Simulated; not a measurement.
## Random rutile alloy of IrO2 and SiO2 (96 atoms): a reference run and its variants

The cell holds 96 atoms: 8 Si, 64 O and 24 Ir. Cell: a = 8.837 Å, b = 8.837 Å, c = 12.127 Å, α = 90.0°, β = 90.0°, γ = 90.0°. It derives from IrO2 (rutile) and SiO2, repeated 2×2×4. Rutile IrO2, 2 x 2 x 4 conventional cells, 8 of 32 Ir sites given to Si at random (x = 0.250), lattice by Vegard's rule (cell 4.418, 4.418, 3.032, 90, 90, 90); every coordinate displaced by a Gaussian of 0.07 Å.

Geometry: as in the input.

Reference run: Kohn-Sham DFT, PBE, PAW (set soft_2), plane waves, cutoff 420 eV, k-mesh 2×2×1, gaussian smearing of 0.025 eV.

| Quantity | Value |
| --- | --- |
| r.m.s. force component | 2.87 eV/Å |
| pressure | 25.24 GPa |
| spacing of highest filled and lowest empty level | 0.003 eV |
| SCF cycles | 15 |
| time | 2.2 min on 4 threads of Arm Neoverse V2, shared host |

Variants, in no order:
A. cutoff 200 eV
B. k-mesh 3×3×2
C. dispersion D4
D. cutoff 350 eV

**Question.** Rank the variants by how far their forces lie from the reference's, least first.

C, D, B, A.

```
         variant  Δ force, r.m.s. (meV/Å)  share of r.m.s. force (%)
C. dispersion D4                     5.01                      0.174
D. cutoff 350 eV                     12.5                      0.434
 B. k-mesh 3×3×2                     33.7                       1.17
A. cutoff 200 eV                     1009                       35.1
```

The main run has no spin polarisation, so moments on Ir can't form in it, and no Hubbard term.

[Logs are printed without paths, hosts, clocks, repeated set-up lines and the standing remarks that a program may print on its own settings, such as how far it seeks lower states.]

[Hosts, paths, dates, database ids (printed as entryN), source tags and the programs' standing remarks are cut or masked in the printed files.]
